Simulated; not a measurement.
# BaS (001) on HfC(001): work function and capacitance, part 2 of 5

How does BaS (001) on HfC(001) act as a gate dielectric or work-function layer?

Plane-wave DFT, PBE-D3(BJ), built-in PAW (the session's first sound run).

So far, work function, upper face (eV): step 2 (the bare metal) 3.85.

## 3. Film on the metal, relaxed, 18 atoms, units 1

System of this step: 1 unit of BaS (001) on HfC(001). The cell holds 18 atoms: 8 Hf, 8 C, 1 Ba and 1 S. Cell: a = 4.518 Å, b = 4.518 Å, c = 28.049 Å, α = 90.0°, β = 90.0°, γ = 90.0°. Regions: metal, 16 atoms (8 Hf and 8 C); film, 2 atoms (1 Ba and 1 S). Vacuum lies along c.

The structure is relaxed first, because levels and dipoles at a surface follow the positions of the outer atoms.

Contents of input.yaml:

```yaml
crystal:
  lattice:
    - [4.51841233, 0.0, 0.0]
    - [0.0, 4.51841233, 0.0]
    - [0.0, 0.0, 28.0494325039]
  atoms:
    - { symbol: Hf, position: [0.0, 0.5, 0.3208621065] }
    - { symbol: Hf, position: [0.5, 0.0, 0.3208621065] }
    - { symbol: C, position: [0.0, 0.0, 0.3208621065] }
    - { symbol: C, position: [0.5, 0.5, 0.3208621065] }
    - { symbol: Hf, position: [0.0, 0.0, 0.4053490506] }
    - { symbol: Hf, position: [0.5, 0.5, 0.4053490506] }
    - { symbol: C, position: [0.0, 0.5, 0.4053490506] }
    - { symbol: C, position: [0.5, 0.0, 0.4053490506] }
    - { symbol: Hf, position: [0.0, 0.5, 0.4898359946] }
    - { symbol: Hf, position: [0.5, 0.0, 0.4898359946] }
    - { symbol: C, position: [0.0, 0.0, 0.4898359946] }
    - { symbol: C, position: [0.5, 0.5, 0.4898359946] }
    - { symbol: Hf, position: [0.0, 0.0, 0.5743229387] }
    - { symbol: Hf, position: [0.5, 0.5, 0.5743229387] }
    - { symbol: C, position: [0.0, 0.5, 0.5743229387] }
    - { symbol: C, position: [0.5, 0.0, 0.5743229387] }
    - { symbol: Ba, position: [0.5, 0.5, 0.6791378935] }
    - { symbol: S, position: [0.0, 0.0, 0.6791378935] }
kpoints:
  mp_grid: { grid: [8, 8, 1] }
hamiltonian:
  xc: pbe
  dispersion: d3bj
scf:
  occupations: { method: fermi_dirac, width: 0.1 }
  convergence: { dr2_threshold: 1.0e-09 }
efield:
  axis: 3
  dipole_correction: true
  ramp_position: 0.97
  ramp_width: 0.06
relax:
  f_tol: 0.01
  max_steps: 90
  constraints: [{ sites: [0, 1, 2, 3, 4, 5, 6, 7] }]
output:
  write_potential: true
  write_density: true
  volumetric_format: npy
```

Started as:

```console
$ dft run input.yaml --threads 4 --pin off --max-ram 8192MiB --backend cpu --events-out ev --progress --plain --runs-dir out
```

Numbers of over 12 decimals in the logs are rounded to 6 here.

Log:

```text
[...]
Crystal: 18 atoms, lattice volume = 572.659 Å³
Basis set: ecut = 420 eV, 11221 PW (Γ), exchange–correlation on 64×64×384 points (8 copies of the dense FFT grid, shifted against one another)
Bands: 154, of which v1, the nominal top of the filled ones, is band 128 counted from 1 (127 counted from 0)
Symmetry: 8 space group operations
[...]
k-points: 15 of 64
[...]
SCF iter   1: F=—  HF=-134648.153917 eV  |F-HF|=—  |Δ(HF+E_count)|=         —  Δρ=2.49e-3  dr2=2.86e-1  ethr=1.77e-3  p=0.100 e·Å  D=3.15e-2 V/Å  ΔV_dip=-0.88 eV  dr2_dipole=8.82e-2  V_vac-E_F(+/−)=2.84/3.73 eV  ⟨swp⟩=9.0  Hψ=10551  notcnv=0  defer=31
[...]
SCF iter  10: F=-134648.155320 eV  HF=-134648.155320 eV  |F-HF|=6.11e-10  |Δ(HF+E_count)|=   7.25e-9  Δρ=2.03e-7  dr2=1.61e-10  ethr=1.00e-12  p=0.068 e·Å  D=2.14e-2 V/Å  ΔV_dip=-0.60 eV  dr2_dipole=9.36e-12  V_vac-E_F(+/−)=2.86/3.46 eV  ⟨swp⟩=10.3  Hψ=17759  notcnv=0
SCF 1 converged in 10 iterations: F = -134648.155320 eV  dr2 = 1.61e-10
[...]
relax step   1: F+E_penalty+E_count = -134648.15531970 eV  Δ(F+E_penalty+E_count) = +0.000e0 eV  max|allowed force component| = 4.246e0 eV/Å  Δτ_max = 0.0000 Å  (10 SCF iters, accepted)
[...]
SCF iter  10: F=-134648.699942 eV  HF=-134648.699942 eV  |F-HF|=1.28e-9  |Δ(HF+E_count)|=   1.82e-8  Δρ=2.59e-7  dr2=3.39e-10  ethr=1.00e-12  p=0.078 e·Å  D=2.45e-2 V/Å  ΔV_dip=-0.69 eV  dr2_dipole=7.12e-11  V_vac-E_F(+/−)=2.78/3.47 eV  ⟨swp⟩=10.0  Hψ=17847  notcnv=0
SCF 2 converged in 10 iterations: F = -134648.699942 eV  dr2 = 3.39e-10
[...]
relax step   2: F+E_penalty+E_count = -134648.69994186 eV  Δ(F+E_penalty+E_count) = -5.446e-1 eV  max|allowed force component| = 7.372e-1 eV/Å  Δτ_max = 0.1949 Å  (10 SCF iters, accepted)
SCF iter   1: F=—  HF=-134648.820811 eV  |F-HF|=—  |Δ(HF+E_count)|=         —  Δρ=4.63e-3  dr2=3.29e-1  ethr=5.78e-4  p=0.078 e·Å  D=2.45e-2 V/Å  ΔV_dip=-0.69 eV  dr2_dipole=3.24e-2  V_vac-E_F(+/−)=2.79/3.48 eV  ⟨swp⟩=4.6  Hψ=5268  notcnv=0  defer=174
[...]
SCF iter  10: F=-134648.773603 eV  HF=-134648.773603 eV  |F-HF|=3.20e-10  |Δ(HF+E_count)|=   8.27e-9  Δρ=2.48e-7  dr2=3.49e-10  ethr=1.00e-12  p=0.080 e·Å  D=2.54e-2 V/Å  ΔV_dip=-0.71 eV  dr2_dipole=3.62e-11  V_vac-E_F(+/−)=2.77/3.48 eV  ⟨swp⟩=9.4  Hψ=17556  notcnv=0
SCF 3 converged in 10 iterations: F = -134648.773603 eV  dr2 = 3.49e-10
relax step   3: F+E_penalty+E_count = -134648.77360252 eV  Δ(F+E_penalty+E_count) = -7.366e-2 eV  max|allowed force component| = 1.913e-1 eV/Å  Δτ_max = 0.0934 Å  (10 SCF iters, accepted)
[...]
relax step   4: F+E_penalty+E_count = -134648.77987046 eV  Δ(F+E_penalty+E_count) = -6.268e-3 eV  max|allowed force component| = 1.329e-1 eV/Å  Δτ_max = 0.0628 Å  (9 SCF iters, accepted)
[...]
relax step   5: F+E_penalty+E_count = -134648.78399960 eV  Δ(F+E_penalty+E_count) = -4.129e-3 eV  max|allowed force component| = 5.927e-2 eV/Å  Δτ_max = 0.0291 Å  (8 SCF iters, accepted)
[...]
relax step   6: F+E_penalty+E_count = -134648.78428984 eV  Δ(F+E_penalty+E_count) = -2.902e-4 eV  max|allowed force component| = 1.782e-2 eV/Å  Δτ_max = 0.0079 Å  (8 SCF iters, accepted)
SCF iter   1: F=—  HF=-134648.783516 eV  |F-HF|=—  |Δ(HF+E_count)|=         —  Δρ=6.68e-5  dr2=9.33e-5  ethr=1.78e-7  p=0.098 e·Å  D=3.11e-2 V/Å  ΔV_dip=-0.87 eV  dr2_dipole=2.41e-5  V_vac-E_F(+/−)=2.61/3.48 eV  ⟨swp⟩=2.1  Hψ=3270  notcnv=0  defer=173
[...]
SCF iter   6: F=-134648.784313 eV  HF=-134648.784313 eV  |F-HF|=6.11e-10  |Δ(HF+E_count)|=   5.01e-9  Δρ=3.13e-7  dr2=7.60e-10  ethr=1.00e-12  p=0.098 e·Å  D=3.09e-2 V/Å  ΔV_dip=-0.87 eV  dr2_dipole=1.96e-12  V_vac-E_F(+/−)=2.62/3.48 eV  ⟨swp⟩=8.3  Hψ=19306  notcnv=0
SCF 7 converged in 6 iterations: F = -134648.784313 eV  dr2 = 7.60e-10
relax step   7: F+E_penalty+E_count = -134648.78431302 eV  Δ(F+E_penalty+E_count) = -2.318e-5 eV  max|allowed force component| = 1.338e-3 eV/Å  Δτ_max = 0.0018 Å  (6 SCF iters, accepted)
NSCF: frozen V_eff on 15 k-points
[...]
SCF converged after 6 iterations
Free energy (F): -134648.784313 eV
[...]
Internal energy: -134648.682362 eV  (E = F + TS)
E sigma→0 (E₀):  -134648.733338 eV
Entropy (-TS):   -0.101951 eV (-5.664 meV/atom)
Fermi energy:    6.286083 eV
Dipole field:    D = 0.030866 V/Å  (p = 0.097683 e·Å, saw-weighted, corrected)
Work function:   Φ+ = 2.6173 eV   Φ− = 3.4831 eV
[...]
--- Forces (eV/Å), atoms counted from 1 ---
  atom   1  Hf    -0.00000000     0.00000000     1.45315512
  atom   2  Hf     0.00000000     0.00000000     1.45315512
  atom   3  C     -0.00000000     0.00000000    -0.70091479
  atom   4  C      0.00000000     0.00000000    -0.49910579
  atom   5  Hf    -0.00000000     0.00000000     0.18663585
  atom   6  Hf    -0.00000000     0.00000000    -0.53901363
  atom   7  C     -0.00000000     0.00000000    -0.67721715
  atom   8  C     -0.00000000     0.00000000    -0.67721715
  atom   9  Hf    -0.00000000     0.00000000     0.00031219
  atom  10  Hf    -0.00000000     0.00000000     0.00031219
  atom  11  C      0.00000000     0.00000000    -0.00028879
  atom  12  C     -0.00000000     0.00000000    -0.00092720
  atom  13  Hf    -0.00000000     0.00000000     0.00115071
  atom  14  Hf     0.00000000     0.00000000     0.00024744
  atom  15  C      0.00000000     0.00000000    -0.00067913
  atom  16  C      0.00000000     0.00000000    -0.00067913
  atom  17  Ba    -0.00000000     0.00000000     0.00133825
  atom  18  S      0.00000000     0.00000000    -0.00025891
  max |Σ_I F_I| component: 5.18e-6 eV/Å
--- Band table (eV; the first three rows and the last of 15) ---
  k-point 0: bands = [... 124 lower, 6.2026, 6.2026, 6.2123, 6.3025, 6.3025, 6.7865, 6.7865, 7.0117, ... 22 higher]
  k-point 1: bands = [... 124 lower, 5.8687, 5.9318, 6.2707, 6.4048, 6.4952, 6.5774, 6.7286, 7.0218, ... 22 higher]
  k-point 2: bands = [... 124 lower, 5.2516, 5.3869, 5.6074, 5.8107, 6.1786, 7.4030, 7.6706, 7.7082, ... 22 higher]
  k-point 14: bands = [... 124 lower, 3.7712, 4.0568, 4.7438, 4.7438, 7.7202, 8.7462, 8.7462, 8.8538, ... 22 higher]
--- Relaxed structure (7 steps of the walk, 7 accepted, 0 SCFs on fresh bases) ---
  F+E_penalty+E_count = -134648.78431302 eV   max|allowed force component| = 1.338e-3 eV/Å
  atoms:
    - { symbol: Hf, position: [0.0, 0.500000, 0.320862] }
    - { symbol: Hf, position: [0.500000, 0.0, 0.320862] }
    - { symbol: C, position: [0.0, 0.0, 0.320862] }
    - { symbol: C, position: [0.500000, 0.500000, 0.320862] }
    - { symbol: Hf, position: [0.0, 0.0, 0.405349] }
    - { symbol: Hf, position: [0.500000, 0.500000, 0.405349] }
    - { symbol: C, position: [0.0, 0.500000, 0.405349] }
    - { symbol: C, position: [0.500000, 0.0, 0.405349] }
    - { symbol: Hf, position: [0, 0.500000, 0.487602] }
    - { symbol: Hf, position: [0.500000, 0.0, 0.487602] }
    - { symbol: C, position: [0, 0.0, 0.487889] }
    - { symbol: C, position: [0.500000, 0.500000, 0.488091] }
    - { symbol: Hf, position: [0, 0.0, 0.577853] }
    - { symbol: Hf, position: [0.500000, 0.500000, 0.564601] }
    - { symbol: C, position: [0, 0.500000, 0.573464] }
    - { symbol: C, position: [0.500000, 0.0, 0.573464] }
    - { symbol: Ba, position: [0.500000, 0.500000, 0.676544] }
    - { symbol: S, position: [0, 0.0, 0.677152] }
```

Run time: 13 min. Hardware: 4 threads of AMD EPYC (Zen 3), shared host; peak memory 2.4 GiB.

Step by step:

| step | energy less that of the first step (eV) | largest force component (eV/Å) |
| --- | --- | --- |
| 1 | 0.0000 | 4.2463 |
| 2 | -0.5446 | 0.7372 |
| 3 | -0.6183 | 0.1913 |
| 4 | -0.6246 | 0.1329 |
| 5 | -0.6287 | 0.0593 |
| 6 | -0.6290 | 0.0178 |
| 7 | -0.6290 | 0.0013 |

Forces are held to the 8 operations that the run works with; a distortion that breaks them can't arise in this run.

The atoms that moved most (Å):

| atom | dx | dy | dz | length |
| --- | --- | --- | --- | --- |
| Hf14 | 0.000 | 0.000 | -0.273 | 0.273 |
| Hf13 | 0.000 | 0.000 | 0.099 | 0.099 |
| Ba17 | 0.000 | 0.000 | -0.073 | 0.073 |
| Hf10 | 0.000 | 0.000 | -0.063 | 0.063 |
| Hf9 | 0.000 | 0.000 | -0.063 | 0.063 |
| S18 | 0.000 | 0.000 | -0.056 | 0.056 |
| C11 | 0.000 | 0.000 | -0.055 | 0.055 |
| C12 | 0.000 | 0.000 | -0.049 | 0.049 |

Numbers from this step:

```
energy at zero smearing        : -134648.7333 eV
work function, upper face      : 2.617 eV
work function, lower face      : 3.483 eV
dipole along the normal        : 0.09768 e·Å
step between the vacuum levels : -0.8658 eV
```

Running mean over 2.37 and then 3.195 Å of the planar mean; the ramp of the sawtooth is left out. The electron's electrostatic potential energy less the Fermi level by z:

z (Å), electron's electrostatic potential energy less the Fermi level (eV) and a bar from the least value:
```
        4       3.48 ##############################
        5       3.43 ##############################
        6       2.85 #############################
        7       0.16 ######################
        8      -3.62 #############
        9      -7.14 #####
       10      -8.82 #
       11      -9.10 
       12      -9.23 
       13      -9.28 
       14      -9.17 
       15      -8.87 #
       16      -7.63 ####
       17      -6.01 ########
       18      -4.90 ##########
       19      -3.62 #############
       20      -1.93 #################
       21       0.47 #######################
       22       2.20 ###########################
       23       2.58 ############################
       24       2.61 ############################
```

The relaxation took 7 steps and lowered the energy by 0.63 eV; the largest force on the free atoms ends at 0.0013 eV/Å.

The work function is now 2.62 eV, -1.23 eV from the bare metal.

## 4. Atoms held, 18 atoms, units 1, field 0.1 V/Å

A sawtooth potential applies the field, turning back in the middle of the vacuum. With the dipole correction the typed value is the field outside the slab. The induced dipole is small, so the SCF threshold is tight.

Contents of input.yaml:

```yaml
crystal:
  lattice:
    - [4.51841233, 0.0, 0.0]
    - [0.0, 4.51841233, 0.0]
    - [0.0, 0.0, 28.0494325039]
  atoms:
    - { symbol: Hf, position: [0.0, 0.5, 0.3208621065] }
    - { symbol: Hf, position: [0.5, 0.0, 0.3208621065] }
    - { symbol: C, position: [0.0, 0.0, 0.3208621065] }
    - { symbol: C, position: [0.5, 0.5, 0.3208621065] }
    - { symbol: Hf, position: [0.0, 0.0, 0.4053490506] }
    - { symbol: Hf, position: [0.5, 0.5, 0.4053490506] }
    - { symbol: C, position: [0.0, 0.5, 0.4053490506] }
    - { symbol: C, position: [0.5, 0.0, 0.4053490506] }
    - { symbol: Hf, position: [0.0, 0.5, 0.4876016287] }
    - { symbol: Hf, position: [0.5, 0.0, 0.4876016287] }
    - { symbol: C, position: [0.0, 0.0, 0.4878892688] }
    - { symbol: C, position: [0.5, 0.5, 0.4880912521] }
    - { symbol: Hf, position: [0.0, 0.0, 0.5778530852] }
    - { symbol: Hf, position: [0.5, 0.5, 0.5646008593] }
    - { symbol: C, position: [0.0, 0.5, 0.5734636143] }
    - { symbol: C, position: [0.5, 0.0, 0.5734636143] }
    - { symbol: Ba, position: [0.5, 0.5, 0.676544352] }
    - { symbol: S, position: [0.0, 0.0, 0.6771522745] }
kpoints:
  mp_grid: { grid: [8, 8, 1] }
hamiltonian:
  xc: pbe
  dispersion: d3bj
scf:
  occupations: { method: fermi_dirac, width: 0.1 }
  convergence: { dr2_threshold: 1.0e-10 }
efield:
  axis: 3
  dipole_correction: true
  ramp_position: 0.97
  ramp_width: 0.06
  amplitude: 0.1
output:
  write_potential: true
  write_density: true
  volumetric_format: npy
```

Log:

```text
[...]
Crystal: 18 atoms, lattice volume = 572.659 Å³
Basis set: ecut = 420 eV, 11221 PW (Γ)
Bands: 154, of which v1, the nominal top of the filled ones, is band 128 counted from 1 (127 counted from 0)
Symmetry: 8 space group operations
[...]
k-points: 15 of 64
[...]
SCF iter   1: F=—  HF=-134669.505064 eV  |F-HF|=—  |Δ(HF+E_count)|=         —  Δρ=9.22e-2  dr2=9.19e1  ethr=3.10e-3  p=0.153 e·Å  D=4.84e-2 V/Å  ΔV_dip=-1.36 eV  dr2_dipole=1.26e0  V_vac-E_F(+/−)=9.78/8.56 eV  ⟨swp⟩=8.2  Hψ=10317  notcnv=0  defer=59
[...]
SCF iter  17: F=-134648.801352 eV  HF=-134648.801352 eV  |F-HF|=1.75e-10  |Δ(HF+E_count)|=   2.01e-9  Δρ=1.11e-7  dr2=6.75e-11  ethr=1.00e-12  p=0.242 e·Å  D=7.64e-2 V/Å  ΔV_dip=-2.14 eV  dr2_dipole=3.90e-12  V_vac-E_F(+/−)=3.27/2.84 eV  ⟨swp⟩=19.9  Hψ=15803  notcnv=0
SCF 1 converged in 17 iterations: F = -134648.801352 eV  dr2 = 6.75e-11
[...]
SCF converged after 17 iterations
Free energy (F): -134648.801352 eV
[...]
Internal energy: -134648.699829 eV  (E = F + TS)
E sigma→0 (E₀):  -134648.750591 eV
Entropy (-TS):   -0.101523 eV (-5.640 meV/atom)
Fermi energy:    6.264242 eV
Dipole field:    D = 0.076418 V/Å  (p = 0.241842 e·Å, saw-weighted, corrected)
Work function:   not extracted (applied field tilts the vacuum); planar V_es + V_field profile in the machine report
[...]
--- Band table (eV; the first three rows and the last of 15) ---
  k-point 0: bands = [... 124 lower, 6.1805, 6.1805, 6.1915, 6.2826, 6.2826, 6.7651, 6.7651, 6.9910, ... 22 higher]
  k-point 1: bands = [... 124 lower, 5.8494, 5.9044, 6.2463, 6.3846, 6.4775, 6.5549, 6.7076, 7.0001, ... 22 higher]
  k-point 2: bands = [... 124 lower, 5.2299, 5.3726, 5.5907, 5.7854, 6.1570, 7.3889, 7.6478, 7.6871, ... 22 higher]
  k-point 14: bands = [... 124 lower, 3.7545, 4.0779, 4.7611, 4.7611, 7.7269, 8.7709, 8.7709, 8.8045, ... 22 higher]
```

Elapsed: 5.2 min, on 4 threads; peak memory 2.8 GiB; 18 min of CPU time.

In the SCF lines HF is the Harris–Foulkes energy and dr2 the Hartree energy of the density residual, in eV; the loop may stop once dr2 is under the threshold and the program's other checks hold. Hψ counts applications of the Hamiltonian.

This step gave:

```
energy at zero smearing : -134648.7506 eV
dipole along the normal : 0.2418 e·Å
```

The dipole is 0.242 e·Å.

## 5. Atoms held, 18 atoms, units 1, field -0.1 V/Å

Changes to input.yaml since step 4:

```diff
@@ -37,3 +37,3 @@
   ramp_width: 0.06
-  amplitude: 0.1
+  amplitude: -0.1
 output:
```

Log:

```text
[...]
Crystal: 18 atoms, lattice volume = 572.659 Å³
Basis set: ecut = 420 eV, 11221 PW (Γ)
Bands: 154, of which v1, the nominal top of the filled ones, is band 128 counted from 1 (127 counted from 0)
Symmetry: 8 space group operations
[...]
k-points: 15 of 64
[...]
SCF iter   1: F=—  HF=-134669.517094 eV  |F-HF|=—  |Δ(HF+E_count)|=         —  Δρ=9.22e-2  dr2=9.20e1  ethr=3.10e-3  p=-0.153 e·Å  D=-4.84e-2 V/Å  ΔV_dip=1.36 eV  dr2_dipole=1.45e0  V_vac-E_F(+/−)=8.57/9.80 eV  ⟨swp⟩=8.1  Hψ=10209  notcnv=0  defer=64
[...]
SCF iter  17: F=-134648.781824 eV  HF=-134648.781824 eV  |F-HF|=3.49e-10  |Δ(HF+E_count)|=   1.69e-9  Δρ=6.68e-8  dr2=4.74e-11  ethr=1.00e-12  p=-0.047 e·Å  D=-1.48e-2 V/Å  ΔV_dip=0.41 eV  dr2_dipole=1.15e-12  V_vac-E_F(+/−)=1.91/4.09 eV  ⟨swp⟩=21.3  Hψ=15552  notcnv=0
SCF 1 converged in 17 iterations: F = -134648.781824 eV  dr2 = 4.74e-11
[...]
SCF converged after 17 iterations
Free energy (F): -134648.781824 eV
[...]
Internal energy: -134648.679438 eV  (E = F + TS)
E sigma→0 (E₀):  -134648.730631 eV
Entropy (-TS):   -0.102386 eV (-5.688 meV/atom)
Fermi energy:    6.305704 eV
Dipole field:    D = -0.014770 V/Å  (p = -0.046743 e·Å, saw-weighted, corrected)
Work function:   not extracted (applied field tilts the vacuum); planar V_es + V_field profile in the machine report
[...]
--- Band table (eV; the first three rows and the last of 15) ---
  k-point 0: bands = [... 124 lower, 6.2223, 6.2223, 6.2310, 6.3203, 6.3203, 6.8057, 6.8057, 7.0301, ... 22 higher]
  k-point 1: bands = [... 124 lower, 5.8858, 5.9570, 6.2926, 6.4228, 6.5108, 6.5976, 6.7474, 7.0412, ... 22 higher]
  k-point 2: bands = [... 124 lower, 5.2711, 5.3995, 5.6220, 5.8337, 6.1981, 7.4117, 7.6912, 7.7269, ... 22 higher]
  k-point 14: bands = [... 124 lower, 3.7858, 4.0342, 4.7249, 4.7249, 7.7113, 8.7107, 8.7107, 8.9093, ... 22 higher]
```

The job ended after 4.8 min (4 threads; peak memory 2.8 GiB).

Numbers from this step:

| Property | Result |
| --- | --- |
| energy at zero smearing | -134648.7306 eV |
| dipole along the normal | -0.04674 e·Å |

The dipole is -0.0467 e·Å.

[end of part 2 of 5]

[Logs are printed without paths, hosts, clocks, repeated set-up lines and the standing remarks that a program may print on its own settings, such as how far it seeks lower states.]

[Hosts, paths, dates, database ids (printed as entryN), source tags and the programs' standing remarks are cut or masked in the printed files.]

[Maps of the electrostatic potential energy from the program leave out the sawtooth potential of an applied field or a dipole correction, so their vacuum need not be flat; planar profiles and work functions include it.]
